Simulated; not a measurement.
# The PbS/CaS superlattice along [001]: levels across the interface, part 4 of 4

Wanted: how the levels line up in the PbS/CaS superlattice along [001]. Spin–orbit coupling is left out of the bands unless a step names it.

DFT, PBE, plane-wave PAW, default files, scalar-relativistic.

So far, gap on the k-mesh (eV): step 3 (layer-resolved bands, DOS and potential) 0.892.

## (4) Core holes

System of this step: CaPbS2. The cell holds 64 atoms: 16 Pb, 32 S and 16 Ca. Cell: a = 8.215 Å, b = 8.215 Å, c = 23.562 Å, α = 90.0°, β = 90.0°, γ = 90.0°. It derives from PbS and CaS. How the cell was made: superlattice; lower half PbS; upper half CaS; 4 atomic planes a side; in-plane lattice 5.8088 Å as the cubic edge. The structure's axis is c.

XPS shifts tell sites apart. Each chosen atom gets a core hole in a self-consistent pass of its own, in a cell repeated 2×2×1 to part the hole from its images.

Contents of input.yaml:

```yaml
crystal:
  lattice:
    - [8.2148130304, 0.0, 0.0]
    - [0.0, 8.2148130304, 0.0]
    - [0.0, 0.0, 23.5620335631]
  atoms:
    - { symbol: Pb, position: [0.0, 0.0, 0.0022231298] }
    - { symbol: Pb, position: [0.0, 0.5, 0.0022231298] }
    - { symbol: Pb, position: [0.5, 0.0, 0.0022231298] }
    - { symbol: Pb, position: [0.5, 0.5, 0.0022231298] }
    - { symbol: S, position: [0.25, 0.25, -0.0016613915] }
    - { symbol: S, position: [0.25, 0.75, -0.0016613915] }
    - { symbol: S, position: [0.75, 0.25, -0.0016613915] }
    - { symbol: S, position: [0.75, 0.75, -0.0016613915] }
    - { symbol: Pb_h, position: [0.25, 0.25, 0.131812558] }
    - { symbol: Pb, position: [0.25, 0.75, 0.131812558] }
    - { symbol: Pb, position: [0.75, 0.25, 0.131812558] }
    - { symbol: Pb, position: [0.75, 0.75, 0.131812558] }
    - { symbol: S_h, position: [0.0, 0.0, 0.1339307376] }
    - { symbol: S, position: [0.0, 0.5, 0.1339307376] }
    - { symbol: S, position: [0.5, 0.0, 0.1339307376] }
    - { symbol: S, position: [0.5, 0.5, 0.1339307376] }
    - { symbol: Pb, position: [0.0, 0.0, 0.2600565584] }
    - { symbol: Pb, position: [0.0, 0.5, 0.2600565584] }
    - { symbol: Pb, position: [0.5, 0.0, 0.2600565584] }
    - { symbol: Pb, position: [0.5, 0.5, 0.2600565584] }
    - { symbol: S, position: [0.25, 0.25, 0.2579997288] }
    - { symbol: S, position: [0.25, 0.75, 0.2579997288] }
    - { symbol: S, position: [0.75, 0.25, 0.2579997288] }
    - { symbol: S, position: [0.75, 0.75, 0.2579997288] }
    - { symbol: Pb, position: [0.25, 0.25, 0.3896443584] }
    - { symbol: Pb, position: [0.25, 0.75, 0.3896443584] }
    - { symbol: Pb, position: [0.75, 0.25, 0.3896443584] }
    - { symbol: Pb, position: [0.75, 0.75, 0.3896443584] }
    - { symbol: S, position: [0.0, 0.0, 0.3936287027] }
    - { symbol: S, position: [0.0, 0.5, 0.3936287027] }
    - { symbol: S, position: [0.5, 0.0, 0.3936287027] }
    - { symbol: S, position: [0.5, 0.5, 0.3936287027] }
    - { symbol: Ca, position: [0.0, 0.0, 0.5145227149] }
    - { symbol: Ca, position: [0.0, 0.5, 0.5145227149] }
    - { symbol: Ca, position: [0.5, 0.0, 0.5145227149] }
    - { symbol: Ca, position: [0.5, 0.5, 0.5145227149] }
    - { symbol: S, position: [0.25, 0.25, 0.5154014759] }
    - { symbol: S, position: [0.25, 0.75, 0.5154014759] }
    - { symbol: S, position: [0.75, 0.25, 0.5154014759] }
    - { symbol: S, position: [0.75, 0.75, 0.5154014759] }
    - { symbol: Ca_h, position: [0.25, 0.25, 0.6360010057] }
    - { symbol: Ca, position: [0.25, 0.75, 0.6360010057] }
    - { symbol: Ca, position: [0.75, 0.25, 0.6360010057] }
    - { symbol: Ca, position: [0.75, 0.75, 0.6360010057] }
    - { symbol: S_h, position: [0.0, 0.0, 0.6355119921] }
    - { symbol: S, position: [0.0, 0.5, 0.6355119921] }
    - { symbol: S, position: [0.5, 0.0, 0.6355119921] }
    - { symbol: S, position: [0.5, 0.5, 0.6355119921] }
    - { symbol: Ca, position: [0.0, 0.0, 0.7558654668] }
    - { symbol: Ca, position: [0.0, 0.5, 0.7558654668] }
    - { symbol: Ca, position: [0.5, 0.0, 0.7558654668] }
    - { symbol: Ca, position: [0.5, 0.5, 0.7558654668] }
    - { symbol: S, position: [0.25, 0.25, 0.756367526] }
    - { symbol: S, position: [0.25, 0.75, 0.756367526] }
    - { symbol: S, position: [0.75, 0.25, 0.756367526] }
    - { symbol: S, position: [0.75, 0.75, 0.756367526] }
    - { symbol: Ca, position: [0.25, 0.25, 0.87742144] }
    - { symbol: Ca, position: [0.25, 0.75, 0.87742144] }
    - { symbol: Ca, position: [0.75, 0.25, 0.87742144] }
    - { symbol: Ca, position: [0.75, 0.75, 0.87742144] }
    - { symbol: S, position: [0.0, 0.0, 0.8765182396] }
    - { symbol: S, position: [0.0, 0.5, 0.8765182396] }
    - { symbol: S, position: [0.5, 0.0, 0.8765182396] }
    - { symbol: S, position: [0.5, 0.5, 0.8765182396] }
kpoints:
  mp_grid: { grid: [4, 4, 1] }
scf:
  occupations: { method: fermi_dirac, width: 0.02 }
  n_extra_bands: 16
hamiltonian:
  xc: pbe
  pseudopotentials: { kind: paw }
output:
  forces: true
  core_levels:
    shells: { Ca_h: "2p", Pb_h: "4f", S_h: "2p" }
    counted_from: conduction_bottom
    add_spin: false
```

The run is started by

```bash
$ dft run input.yaml --threads 8 --pin off --max-ram 12288MiB --backend cpu --events-out ev --progress --plain --runs-dir out
```

Numbers of over 12 decimals in the logs are rounded to 6 here.

Log:

```text
[...]
Crystal: 64 atoms, lattice volume = 1590.040 Å³
Basis set: ecut = 420 eV, 31079 PW (Γ), exchange–correlation on 120×120×320 points (8 copies of the dense FFT grid, shifted against one another)
Bands: 304, of which v1, the nominal top of the filled ones, is band 288 counted from 1 (287 counted from 0)
Symmetry: 2 space group operations
[...]
k-points: 7 of 16 (time reversal used)
[...]
SCF iter   1: F=—  HF=-248524.034014 eV  |F-HF|=—  |Δ(HF+E_count)|=         —  Δρ=9.57e-4  dr2=1.00e-1  ethr=1.77e-3  ⟨swp⟩=11.3  Hψ=11820  notcnv=0
[...]
SCF iter   8: F=-248524.042735 eV  HF=-248524.042735 eV  |F-HF|=4.38e-8  |Δ(HF+E_count)|=   1.03e-7  Δρ=8.00e-7  dr2=6.22e-8  ethr=1.74e-11  ⟨swp⟩=11.4  Hψ=11564  notcnv=0
SCF 1 converged in 8 iterations: F = -248524.042735 eV  dr2 = 6.22e-8
[...]
── core hole 1/4: 4f of Pb_h 8 ──
── 4f of Pb_h 8: 138.509 eV over the cell without the hole, in 21 iterations ──
── core hole 2/4: 2p of S_h 12 ──
── 2p of S_h 12: 161.706 eV over the cell without the hole, in 13 iterations ──
── core hole 3/4: 2p of Ca_h 40 ──
── 2p of Ca_h 40: 346.044 eV over the cell without the hole, in 18 iterations ──
── core hole 4/4: 2p of S_h 44 ──
── 2p of S_h 44: 162.254 eV over the cell without the hole, in 16 iterations ──
SCF converged after 8 iterations
Free energy (F): -248524.042735 eV
[...]
Internal energy: -248524.042735 eV  (E = F + TS)
E sigma→0 (E₀):  -248524.042735 eV
Fermi energy:    8.109712 eV
[...]
--- Forces (eV/Å), atoms counted from 1 ---
  atom   1  Pb      -0.00000151    -0.00000151    -0.01764339
  atom   2  Pb      -0.00000147     0.00000151    -0.01764352
  atom   3  Pb       0.00000151    -0.00000147    -0.01764352
  atom   4  Pb       0.00000147     0.00000147    -0.01764400
  atom   5  S       -0.00000001    -0.00000001    -0.00872366
  atom   6  S       -0.00000001     0.00000001    -0.00872294
  atom   7  S        0.00000001    -0.00000001    -0.00872294
  atom   8  S        0.00000002     0.00000002    -0.00872238
  atom   9  Pb_h    -0.00000032    -0.00000032     0.02691743
  atom  10  Pb      -0.00000037     0.00000032     0.02691571
  atom  11  Pb       0.00000032    -0.00000037     0.02691571
  atom  12  Pb       0.00000034     0.00000034     0.02691434
  atom  13  S_h      0.00000001     0.00000001     0.00808313
  atom  14  S        0.00000001    -0.00000001     0.00808309
  atom  15  S       -0.00000001     0.00000001     0.00808309
  atom  16  S       -0.00000002    -0.00000002     0.00808305
  atom  17  Pb       0.00000089     0.00000089    -0.02184022
  atom  18  Pb       0.00000092    -0.00000086    -0.02183976
  atom  19  Pb      -0.00000086     0.00000092    -0.02183976
  atom  20  Pb      -0.00000089    -0.00000089    -0.02183912
  atom  21  S        0.00000001     0.00000001    -0.01208380
  atom  22  S        0.00000000    -0.00000001    -0.01208353
  atom  23  S       -0.00000001     0.00000000    -0.01208353
  atom  24  S       -0.00000001    -0.00000001    -0.01208332
  atom  25  Pb       0.00000052     0.00000052     0.02223011
  atom  26  Pb       0.00000048    -0.00000054     0.02223061
  atom  27  Pb      -0.00000054     0.00000048     0.02223061
  atom  28  Pb      -0.00000050    -0.00000050     0.02223114
  atom  29  S       -0.00000003    -0.00000003     0.00372506
  atom  30  S       -0.00000002     0.00000002     0.00372484
  atom  31  S        0.00000002    -0.00000002     0.00372484
  atom  32  S        0.00000002     0.00000002     0.00372461
  atom  33  Ca       0.00000000     0.00000000    -0.01408826
  atom  34  Ca      -0.00000001    -0.00000001    -0.01408785
  atom  35  Ca      -0.00000001    -0.00000001    -0.01408785
  atom  36  Ca       0.00000004     0.00000004    -0.01408751
  atom  37  S       -0.00000003    -0.00000003     0.00237614
  atom  38  S       -0.00000003     0.00000003     0.00237594
  atom  39  S        0.00000003    -0.00000003     0.00237594
  atom  40  S        0.00000003     0.00000003     0.00237573
  atom  41  Ca_h    -0.00000003    -0.00000003    -0.00587304
  atom  42  Ca      -0.00000007     0.00000009    -0.00587302
  atom  43  Ca       0.00000009    -0.00000007    -0.00587302
[...]
atom  45  S_h      0.00000006     0.00000006     0.00824106
[...]
atom  53  S       -0.00000004    -0.00000004    -0.00253010
  atom  54  S       -0.00000004     0.00000004    -0.00253016
  atom  55  S        0.00000004    -0.00000004    -0.00253016
  atom  56  S        0.00000004     0.00000004    -0.00253020
  atom  57  Ca      -0.00000010    -0.00000010     0.00858466
  atom  58  Ca      -0.00000005     0.00000013     0.00858357
  atom  59  Ca       0.00000013    -0.00000005     0.00858357
  atom  60  Ca       0.00000009     0.00000009     0.00858261
  atom  61  S        0.00000017     0.00000017    -0.00279208
  atom  62  S        0.00000015    -0.00000017    -0.00279199
  atom  63  S       -0.00000017     0.00000015    -0.00279199
  atom  64  S       -0.00000016    -0.00000016    -0.00279183
  max |Σ_I F_I| component: 9.22e-4 eV/Å
--- Band table (eV; the first three rows and the last of 7) ---
  k-point 0: bands = [... 284 lower, 7.6624, 7.6624, 7.6643, 7.6643, 8.5559, 8.5559, 8.5562, 8.5562, ... 12 higher]
  k-point 1: bands = [... 284 lower, 6.8403, 6.9661, 7.2743, 7.3348, 8.9630, 9.1423, 9.1433, 9.1976, ... 12 higher]
  k-point 2: bands = [... 284 lower, 6.6302, 6.6302, 6.7428, 6.7428, 9.6938, 9.6938, 9.7425, 9.7425, ... 12 higher]
  k-point 6: bands = [... 284 lower, 6.9432, 6.9432, 6.9432, 6.9432, 9.4470, 9.4470, 9.4470, 9.4470, ... 12 higher]
--- Core levels from the conduction bottom, as differences alone (as output.core_levels.counted_from types it; a hole's nearest image at 8.2 Å) ---
  the holes have no spin, as output.core_levels.add_spin types it
  atom         alike  shell      binding/eV   shift/eV difference/eV images/eV   SCF
  Pb_h 8           1     4f               –     +0.000       138.509         –    21
  S_h 12           1     2p               –     +0.000       161.706         –    13
  Ca_h 40          1     2p               –     +0.000       346.044         –    18
  S_h 44           1     2p               –     +0.548       162.254         –    16
  the dataset of Pb_h with a 4f hole: scattering error 0.001 eV; free atom: scalar-relativistic, large and small components
  the two lines of Pb_h's 4f: 4f5/2 +2.749 eV and 4f7/2 -2.062 eV off its levels, 3 : 4 in strength
  the dataset of S_h with a 2p hole: scattering error 0.001 eV (0.001 eV in the local channel); free atom: scalar-relativistic, large and small components
  the two lines of S_h's 2p: 2p1/2 +0.804 eV and 2p3/2 -0.402 eV off its levels, 1 : 2 in strength
  the dataset of Ca_h with a 2p hole: scattering error 0.001 eV (0.002 eV in the local channel); free atom: scalar-relativistic, large and small components
  the two lines of Ca_h's 2p: 2p1/2 +2.382 eV and 2p3/2 -1.191 eV off its levels, 1 : 2 in strength
```

It took 12 min on 8 threads of Arm Neoverse V2, shared host; peak memory 9.2 GiB.

Numbers from this step:

```
free energy         : -248524.0427 eV
symmetry operations : 2
gap on the k-mesh   : 0.8916 eV
```

Levels are total-energy differences with one electron taken from the core. The electron stays in the lowest empty state, so these are excitation energies, not binding energies. The hole's nearest image is 8.2 Å away, and the holes carry no spin, so absolute levels are rough.

```csv
atom,region,shell,level (eV),shift (eV),"potential at nucleus, shift (V)",j lines (eV),doubts
Pb9,PbS middle,4f,138.51,-,+0.00,141.26 / 136.45,-
S13,PbS middle,2p,161.71,-0.55,+0.52,162.51 / 161.30,-
Ca41,CaS middle,2p,346.04,-,+0.00,348.43 / 344.85,-
S45,CaS middle,2p,162.25,+0.00,+0.00,163.06 / 161.85,-
```

Levels of p, d and f shells are means over their two j lines, weighted by degeneracy; the splitting comes from the atom's own solve. Shifts count from the last listed atom of each element. With the electron kept in the cell, its attraction to the hole differs by site and enters these shifts. A higher potential at the nucleus binds core electrons more tightly, so that column is a rough initial-state shift.

The intensity has structure finer than the step of the table below, so its rows give means over 0.2 eV, whole bins alone (the curve runs from 160 to 165 eV). Peaks (eV: height): 161.30: 99.8, 161.85: 100, 162.51: 50.0, 163.07: 49.9.

The S 2p lines of the listed atoms alone (other atoms of the cell aren't counted), as Gaussians 0.3 eV wide, no depth weighting. Intensity against S 2p level; means over each step:

| S 2p level (eV) | intensity (%) |
| --- | --- |
| 160.6 | 1.8e-4 |
| 160.8 | 0.125 |
| 161.0 | 8.70 |
| 161.2 | 69.0 |
| 161.4 | 72.3 |
| 161.6 | 28.2 |
| 161.8 | 84.6 |
| 162.0 | 52.2 |
| 162.2 | 8.08 |
| 162.4 | 33.3 |
| 162.6 | 37.2 |
| 162.8 | 13.9 |
| 163.0 | 41.6 |
| 163.2 | 27.4 |
| 163.4 | 2.33 |
| 163.6 | 0.0222 |
| 163.8 | 0 |

## (5) Summary of results

| Quantity | Value |
| --- | --- |
| spread of the S level over the listed sites | 0.55 eV |

The offset wasn't obtained, since the two strained bulk runs that it needs aren't part of this session. Over the listed sites the core levels spread as follows: S 0.55 eV. Among the sites run, the most bound S 2p level is that of S45 (CaS middle), bonded to 6 Ca; the least bound, 0.55 eV shallower, that of S13 (PbS middle), bonded to 6 Pb. Electronegativity alone would give the other order, so something outweighs it here, such as the screening of the hole. These are excitation energies with the electron kept in the cell, so its attraction to the hole, which differs by site, enters the order. At 21.2 eV the valence spectrum has its highest listed peaks within 10.4 eV at 2.2 eV (S 3p) and 3.1 eV (S 3p). At 1486.7 eV the valence spectrum has its highest listed peaks within 13 eV at 2.2 eV (S 3p), 3.1 eV (S 3p), 8.0 eV (Pb 6s) and 11.9 eV (S 3s), and the deeper Pb 5d line at 16.7 eV is higher still (without the spin–orbit splitting that a measurement shows). The shell named is the one with most of the intensity, cross sections included, not always the one with most states there. Semilocal functionals put filled localised shells such as Pb 5d too near the top of the filled states. Spin–orbit coupling is left out, which matters for the heavy atoms here.

[Logs are printed without paths, hosts, clocks, repeated set-up lines and the standing remarks that a program may print on its own settings, such as how far it seeks lower states.]

[Hosts, paths, dates, database ids (printed as entryN), source tags and the programs' standing remarks are cut or masked in the printed files.]

[Maps of the electrostatic potential energy from the program leave out the sawtooth potential of an applied field or a dipole correction, so their vacuum need not be flat; work functions include it.]
